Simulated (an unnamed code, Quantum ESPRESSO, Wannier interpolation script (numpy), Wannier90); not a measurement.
# 2H FeI2 monolayer in the unnamed code and in Quantum ESPRESSO with Wannier90, part 2 of 2

Aim: run one cell of 2H FeI2 monolayer through two programs and see how far the Hall conductivities agree.

unnamed code, and Quantum ESPRESSO with Wannier90; PBE, plane waves, spinors with spin–orbit coupling; Wannier interpolation.

So far. Step 7 (Sums over the zone): On the meshes from coarse to fine the spin Hall component z:xy at 100 K reads -0.034, -0.032 and -0.032 (hbar/e) e²/h. The value is small.

## (8) SCF on spinors, Quantum ESPRESSO

Level of this step: PBE plane-wave DFT on spinors with spin-orbit coupling, PseudoDojo norm-conserving fully relativistic potentials (Quantum ESPRESSO).

The second program starts from the same cell and the same pattern of moments (typed as fractions of the valence charge, somewhat larger).

Starting order: parallel moments, majority spin along (0.00, 0.00, 1.00).

The input, scf.in:

```
&control
  calculation = 'scf', prefix = 'w', outdir = './tmp', pseudo_dir = './pseudo'
/
&system
  ibrav = 0, nat = 3, ntyp = 2
  ecutwfc = 77
  occupations = 'smearing', smearing = 'fd', degauss = 0.003675
  nbnd = 39
  noncolin = .true., lspinorb = .true.
  starting_magnetization(1) = 0.375, angle1(1) = 0.0000, angle2(1) = 0.0000
/
&electrons
  conv_thr = 1e-09, mixing_beta = 0.4, mixing_mode = 'plain', electron_maxstep = 100
/
CELL_PARAMETERS angstrom
 3.86823619 0.00000000 0.00000000
 -1.93411809 3.34999080 0.00000000
 0.00000000 0.00000000 16.51000000
ATOMIC_SPECIES
 Fe 1.0 Fe.upf
 I 1.0 I.upf
ATOMIC_POSITIONS crystal
 Fe 0.00000000 -0.00000000 0.50000000
 I 0.33333333 0.66666667 0.60704054
 I 0.33333333 0.66666667 0.39295946
K_POINTS automatic
 6 6 1 0 0 0
```

Launch:

```console
$ OMP_NUM_THREADS=1 mpirun -n 4 pw.x -nk 4 -in scf.in > scf.out
```

The program printed:

```text
[excerpt: banner, timings and solver notes left out]
Program PWSCF v.7.5 starts
     bravais-lattice index     =            0
     lattice parameter (alat)  =       7.3099  a.u.
     unit-cell volume          =    1443.7775 (a.u.)^3
     number of atoms/cell      =            3
     number of atomic types    =            2
     number of electrons       =        30.00
     number of Kohn-Sham states=           39
[...]
Called by *egterg:
     Called by h_psi:
     General routines
     Parallel routines
=------------------------------------------------------------------------------=
   JOB DONE.
=------------------------------------------------------------------------------=
=------------------------------------------------------------------------------=
   JOB DONE.
=------------------------------------------------------------------------------=
[key lines of the parts left out:]
total magnetization       =     0.00    -0.00     3.98 Bohr mag/cell
!    total energy              =    -302.43235582 Ry
the Fermi energy is     0.0137 ev
convergence has been achieved in  16 iterations
```

Hardware: 4 MPI ranks of Arm Neoverse V1, shared host.

Numbers from this step:

```yaml
fermi_energy: 0.0137 eV
magnetization: 0, 0, 3.98 μB
absolute_magnetization: 4.05 μB
```

The run ends ferromagnetic, in the typed pattern.

## (9) Non-self-consistent run

This interface needs every point of a uniform mesh, without symmetry, and many empty states for the outer window.

The input, nscf.in:

```
&control
  calculation = 'nscf', prefix = 'w', outdir = './tmp', pseudo_dir = './pseudo', verbosity = 'low'
/
&system
  ibrav = 0, nat = 3, ntyp = 2
  ecutwfc = 77
  occupations = 'smearing', smearing = 'fd', degauss = 0.003675
  nbnd = 102
  noncolin = .true., lspinorb = .true.
  starting_magnetization(1) = 0.375, angle1(1) = 0.0000, angle2(1) = 0.0000
  nosym = .true., noinv = .true.
/
&electrons
  conv_thr = 1e-09, mixing_beta = 0.4, mixing_mode = 'plain', electron_maxstep = 100, diago_full_acc = .true.
/
CELL_PARAMETERS angstrom
 3.86823619 0.00000000 0.00000000
 -1.93411809 3.34999080 0.00000000
 0.00000000 0.00000000 16.51000000
ATOMIC_SPECIES
 Fe 1.0 Fe.upf
 I 1.0 I.upf
ATOMIC_POSITIONS crystal
 Fe 0.00000000 -0.00000000 0.50000000
 I 0.33333333 0.66666667 0.60704054
 I 0.33333333 0.66666667 0.39295946
K_POINTS crystal
16
 0.0000000000 0.0000000000 0.0000000000 0.06250000
 0.0000000000 0.2500000000 0.0000000000 0.06250000
 0.0000000000 0.5000000000 0.0000000000 0.06250000
 ... (the rest of the uniform mesh)
```

Launch:

```console
$ OMP_NUM_THREADS=1 mpirun -n 4 pw.x -nk 4 -in nscf.in > nscf.out
```

The program printed:

```text
[excerpt: banner, timings and solver notes left out]
[banner, memory and clock lines left out]
     bravais-lattice index     =            0
     lattice parameter (alat)  =       7.3099  a.u.
     unit-cell volume          =    1443.7775 (a.u.)^3
     number of atoms/cell      =            3
     number of atomic types    =            2
     number of electrons       =        30.00
     number of Kohn-Sham states=          102
     kinetic-energy cutoff     =      77.0000  Ry
     charge density cutoff     =     308.0000  Ry
[...]
11.3518  11.3596  11.4583  11.4843  11.5569  11.6874  11.6939  11.7718
    12.4051  12.6613  13.7264  13.8279  14.0873  14.2772  14.2868  14.4992
    14.6058  14.6386  14.7710  14.8030  14.8366  14.8558  14.9759  15.0273
    15.6778  15.8669  15.9853  16.0185  16.0885  16.1810  16.6053  16.8192
    16.8718  17.0544  17.3954  17.6895  18.0876  18.2053
     the Fermi energy is     0.0376 ev
     (compare with:     0.0137 eV, computed in scf)
     XML data file, pseudopotentials, collected wavefunctions
```

## (10) Overlaps, projections and spin matrices

Overlaps between neighbouring points give spreads and the position operator; the spin matrices serve the spin current.

The input, pw2wan.in:

```
&inputpp
  outdir = './tmp', prefix = 'w', seedname = 'w'
  write_mmn = .true., write_amn = .true., write_spn = .true., spn_formatted = .true.
/
```

Launch:

```console
$ OMP_NUM_THREADS=1 mpirun -n 4 pw2wannier90.x -in pw2wan.in > pw2wannier90.out
```

The program printed:

```text
[excerpt: banner, timings and solver notes left out]
[banner, memory and clock lines left out]
     Reading nscf_save data
     ./tmp/w.save/
     IMPORTANT: XC functional enforced from input :
     Exchange-correlation= PBE
                           (   1   4   3   4   0   0   0)
     Any further DFT definition will be discarded
     Please, verify this is what you really want
     Reading collected, re-writing distributed wavefunctions
      Spin CASE ( non-collinear )
  Wannier mode is: standalone
  -----------------
  *** Reading nnkp
  -----------------
[...]
0.000000    0.000000    2.134048  2  1  1    1.000000
[... cut ...]
  *** Compute  A projections
  Number of local k points =       16
  AMN calculated
  ---------------
  *** Compute  M
  ---------------
  Number of local k points =       16
  MMN calculated
  ------------------
  *** Compute  Spin
  ------------------
  Number of local k points =       16
  SPIN calculated
  *** Orbital terms are not computed
  *** SHC terms are not computed
  ----------------
  *** Write bands
  ----------------
  *** Plot info is not printed
  *** Parity info is not printed
  ------------
  *** Stop pp
  ------------
     Internal routines:
     Internal routines:
```

## (11) Wannier90

The subspace is chosen for smoothness across the zone with the frozen states kept; with no localisation steps the functions are the projections of the trial orbitals on that subspace.

The input, w.win:

```
num_wann = 28
num_bands = 94
exclude_bands = 1-8
dis_win_max = 17.0
dis_froz_max = 2.47
dis_num_iter = 40
dis_conv_tol = 1e-7
dis_mix_ratio = 0.8
num_iter = 0
conv_tol = 1e-6
conv_window = 4
num_print_cycles = 50
guiding_centres = true
spinors = true
spn_formatted = true
write_u_matrices = true
begin projections
f=0.000000,-0.000000,0.500000:s;d
f=0.333333,0.666667,0.607041:s;p
f=0.333333,0.666667,0.392959:s;p
end projections
begin unit_cell_cart
ang
 3.86823619 0.00000000 0.00000000
 -1.93411809 3.34999080 0.00000000
 0.00000000 0.00000000 16.51000000
end unit_cell_cart
begin atoms_frac
Fe 0.00000000 -0.00000000 0.50000000
I 0.33333333 0.66666667 0.60704054
I 0.33333333 0.66666667 0.39295946
end atoms_frac
mp_grid = 4 4 1
begin kpoints
 0.0000000000 0.0000000000 0.0000000000
 0.0000000000 0.2500000000 0.0000000000
 0.0000000000 0.5000000000 0.0000000000
 ... (the rest of the uniform mesh)
end kpoints
```

Launch:

```console
$ OMP_NUM_THREADS=1 mpirun -n 4 wannier90.x w > wannier90.out
```

The program printed:

```text
[excerpt: banners, tables of k-points and intermediate centres left out]
                                    SYSTEM
                                    ------
                              Lattice Vectors (Ang)
                    a_1     3.868236   0.000000   0.000000
                    a_2    -1.934118   3.349991   0.000000
                    a_3     0.000000   0.000000  16.510000
                   Unit Cell Volume:     213.94575  (Ang^3)
                        Reciprocal-Space Vectors (Ang^-1)
                    b_1     1.624302   0.937791  -0.000000
[...]
 All done: wannier90 exiting
```

Hardware: 4 MPI ranks.

Wannier90's subspace iteration was stopped at its cap, which is common practice; the check of the interpolation is the first test of the model.

Read from the output:

| Quantity | Value |
| --- | --- |
| gauge-invariant spread | 30.71 Å² |
| diagonal spread | 0.05912 Å² |
| off-diagonal spread | 11.58 Å² |
| total spread | 42.35 Å² |

Interpolated by postw90 (geninterp) along a path through the zone, the model misses the run's bands near the Fermi energy by 13 meV r.m.s. (62 meV at most).

## (12) Sums over the zone

The same sums are made on Wannier90's model.

A script takes Wannier90's subspace and gauge as they are, with no iterations of its own, and reads the exact spin matrices. Pairs of states closer than 0.02 eV are damped in the spin and orbital sums (the key broadening serves the optics alone). Meshes are rounded to multiples of the Wannier mesh, and the results are averaged over the point group, which imposes its zeros and equalities. The cell holds 16.5 Å along the normal, vacuum included. Logs give S/cm of that cell; tables and results give the sheet's conductance, and components with a current or field along the normal have no meaning. The axis is that of the majority spin, which the programs print as a positive magnetization.

The input, berry.in:

```
seed = w
model = wannier90
reduce_mesh = true
fermi_energy = 0.02705
temperature = 100
threads = 4
moments = 0.000 0.000 3.419  -0.000 0.000 0.182  0.000 -0.000 0.182
meshes = 48 48 1  104 104 1  156 156 1
outer_window = -14.0 17.0
frozen_window = -14.0 2.47
broadening = 0.1
plane = -0.5 -0.5 -0.0  1 0 0  0 1 0
plane_points = 61
```

Launch:

```console
$ python berry.py berry.in
```

The program printed:

```text
Wannier interpolation of Berry-phase quantities

 bands 94, functions 28, k-points 16 (4 4 1), neighbours 8
 states in the outer window: 82 to 93; frozen: 26 to 27
 subspace: Omega_I = 30.7125 A^2 [...]; least singular value of the projections 4.23e-01; [...]; share on the trial orbitals 0.9585
 total spread 42.3472 A^2
   n      centre (A)                     spread (A^2)
   1    0.0000    0.0000    8.2550     2.5567
   2   -0.0001    0.0000    8.2550     2.0608
   3    0.0000    0.0000    8.2550     0.5826
   4    0.0000    0.0000    8.2550     0.8327
   5    0.0000   -0.0027    8.2550     0.5426
   6    0.0000   -0.0037    8.2550     0.7459
[...]
sums are averaged over 12 operations of the point group (6 with time reversal)
 model ready after 1 s

 anomalous Hall conductivity at the Fermi level (S/cm)
   mesh            T = 0: yz          zx          xy    |  T: yz          zx          xy       seconds   points summed
   48   48    1          0.0         0.0        -4.0  |         0.0         0.0       -13.4       1.0      2304
  104  104    1          0.0         0.0         0.0  |         0.0         0.0       -12.4       0.8      2016
  156  156    1          0.0         0.0         0.0  |         0.0         0.0       -11.9       1.8      4384
 mesh 48 48 1: spin Hall z:xy x:yz y:zx      -9.3      -1.7       0.1; orbital     178.5     -18.8      90.7; Nernst   0.000   0.000  -0.205
 mesh 104 104 1: spin Hall z:xy x:yz y:zx      -9.1      -1.7       0.1; orbital     179.0     -18.8      90.5; Nernst   0.000   0.000  -0.234
 mesh 156 156 1: spin Hall z:xy x:yz y:zx      -8.9      -1.7       0.1; orbital     179.3     -18.8      90.4; Nernst   0.000   0.000  -0.227
 largest part removed by the averaging on the shifted mesh 48 48 1 (noise of model and mesh): ahc 0, shc 0, ohc 0

 at the Fermi level, T = 100 K: states below 22.000, density of states 0.030 /eV a cell
 anomalous Nernst conductivity yz zx xy (A/(m K)):     0.000     0.000    -0.227
 plasma energies xx yy zz (eV):    0.077    0.077    0.000
 spin moment of the model (muB):    0.000    0.000    3.982
 orbital moment about the atoms (muB):   0.0000   0.0000   0.2102
 spin Hall conductivity ((hbar/e) S/cm); rows current, columns field
   x         0.0        0.0        0.0
             0.0        0.0       -1.7
             0.0       -0.1        0.0
   y         0.0        0.0        1.7
             0.0        0.0        0.0
             0.1        0.0        0.0
   z         0.0       -8.9        0.0
             8.9        0.0        0.0
             0.0        0.0        0.0
 orbital (atom-centred) Hall conductivity ((hbar/e) S/cm); rows current, columns field
   x         0.0        0.0        0.0
             0.0        0.0      -18.8
             0.0      -90.4        0.0
   y         0.0        0.0       18.8
             0.0        0.0        0.0
            90.4        0.0        0.0
   z         0.0      179.3        0.0
          -179.3        0.0        0.0
             0.0        0.0        0.0
[...]
curvature map on 61 x 61 points: largest |Omega| x y z (A^2)        0.0        0.0     1036.8

 done after 6 s
```

Wall time 6.2 s (4 threads); peak memory 0.15 GiB; 17 s of CPU time.

The model follows the run's bands within 1.53 eV of the Fermi energy to 13 meV r.m.s. and 62 meV at worst, inside the 50 and 400 meV that were set as limits.

On the meshes from coarse to fine the Hall conductance at 100 K reads -0.057, -0.053 and -0.051 e²/h. The value is small, and the last step changes it by about 0.002.

On the meshes from coarse to fine the spin Hall component z:xy at 100 K reads -0.040, -0.039 and -0.038 (hbar/e) e²/h. The value is small, and the last step changes it by about 8.5e-4.

## (13) The two chains compared

Potentials: norm-conserving in the unnamed code, norm-conserving in Quantum ESPRESSO (PseudoDojo in both, but not the same files for I). Cutoffs 980 and 1047.6 eV, self-consistent meshes 6×6×1 and 6×6×1, smearing 0.05 and 0.05 eV.

| quantity | unnamed code | Quantum ESPRESSO |
| --- | --- | --- |
| Hall conductivity, xy (e²/h) | -0.05 | -0.051 |
| Nernst conductivity, xy (nA/K) | -0.375 | -0.374 |
| spin Hall conductivity ((hbar/e) e²/h) | -0.032 | -0.038 |
| miss along the path near the Fermi energy, r.m.s. (eV) | 0.01521 | 0.0132 |

The runs together. The anomalous Hall conductivity by shift of the Fermi energy, zero at the neutral filling:

| shift of the Fermi energy (eV) | unnamed code (e²/h) | Quantum ESPRESSO (e²/h) |
| --- | --- | --- |
| -1.50 | -0.555 | -0.532 |
| -1.40 | -0.522 | -0.628 |
| -1.30 | -0.705 | -0.788 |
| -1.20 | -0.913 | -0.868 |
| -1.10 | -0.86 | -0.796 |
| -1.00 | -0.631 | -0.378 |
| -0.90 | 0.211 | 0.773 |
| -0.80 | -0.605 | -0.696 |
| -0.65 | -0.685 | -0.681 |
| -0.55 | -0.482 | -0.477 |
| -0.45 | -0.323 | -0.314 |
| -0.35 | -0.295 | -0.291 |
| -0.25 | -0.6 | -0.502 |
| -0.15 | -0.35 | -0.355 |
| -0.05 | -0.325 | -0.328 |
| 0.00 | -0.05 | -0.051 |
| 0.05 | -0.11 | -0.13 |
| 0.15 | -0.12 | -0.122 |
| 0.25 | -0.007 | -0.007 |
| 0.35 | 0.189 | 0.15 |
| 0.45 | -0.231 | -0.047 |
| 0.55 | 0.17 | 0.199 |
| 0.65 | 0.154 | 0.186 |
| 0.80 | 0.406 | 0.358 |
| 0.90 | 0.623 | 0.655 |
| 1.00 | 0.783 | 0.791 |
| 1.10 | 0.788 | 0.712 |
| 1.20 | 0.223 | 0.237 |
| 1.30 | -0.126 | 0.049 |
| 1.40 | -0.009 | -0.017 |
| 1.50 | 0 | 0 |

## (14) Outcome

```yaml
hall_conductivity_xy_dft: -0.05 e²/h
hall_conductivity_xy_quantum_espresso: -0.051 e²/h
spin_hall_conductivity_dft: -0.032 (hbar/e) e²/h
spin_hall_conductivity_quantum_espresso: -0.038 (hbar/e) e²/h
```

**Reading.** The Hall conductivities, -0.05 and -0.051, differ by 2.0 % of the larger, which lies inside the last mesh step of the sums (0.0020), so no difference between the programs is shown. At the Fermi energy the spin Hall values are small in both programs, -0.032 and -0.038. Both models are summed by one script on like meshes, so this tests the states and the Wannier functions, not the sum. The spin operators differ too: projected for the unnamed code, exact for Quantum ESPRESSO. The self-consistent runs give net moments of 3.98 and 3.98 μB a cell. In the results only the spin Hall component with the spin along the moments is given; where spin–orbit splittings are small, it also hangs on the damping of close pairs (0.02 eV here). Only the intrinsic part is computed; wherever there are carriers, scattering adds side-jump and skew parts of either sign. The typed magnetic state was kept; it was not shown to be the lowest, and a real sample may order otherwise. Without a Hubbard U, semilocal functionals describe the d shells of such compounds poorly.

[Logs and program files are shortened in this print: banners, set-up blocks, solver, clock and traceback lines can be left out without a mark of their own.]

[Logs are printed without paths, hosts, clocks, repeated set-up lines and the standing remarks that a program may print on its own settings, such as how far it seeks lower states.]

[Hosts, paths, dates, database ids (printed as entryN), source tags and the programs' standing remarks are cut or masked in the printed files.]

[Where a cell is said to come from a database of computed structures, the database is the Materials Project.]

[Lattice constants of own cells that a recipe calls measured were typed without a cited source.]
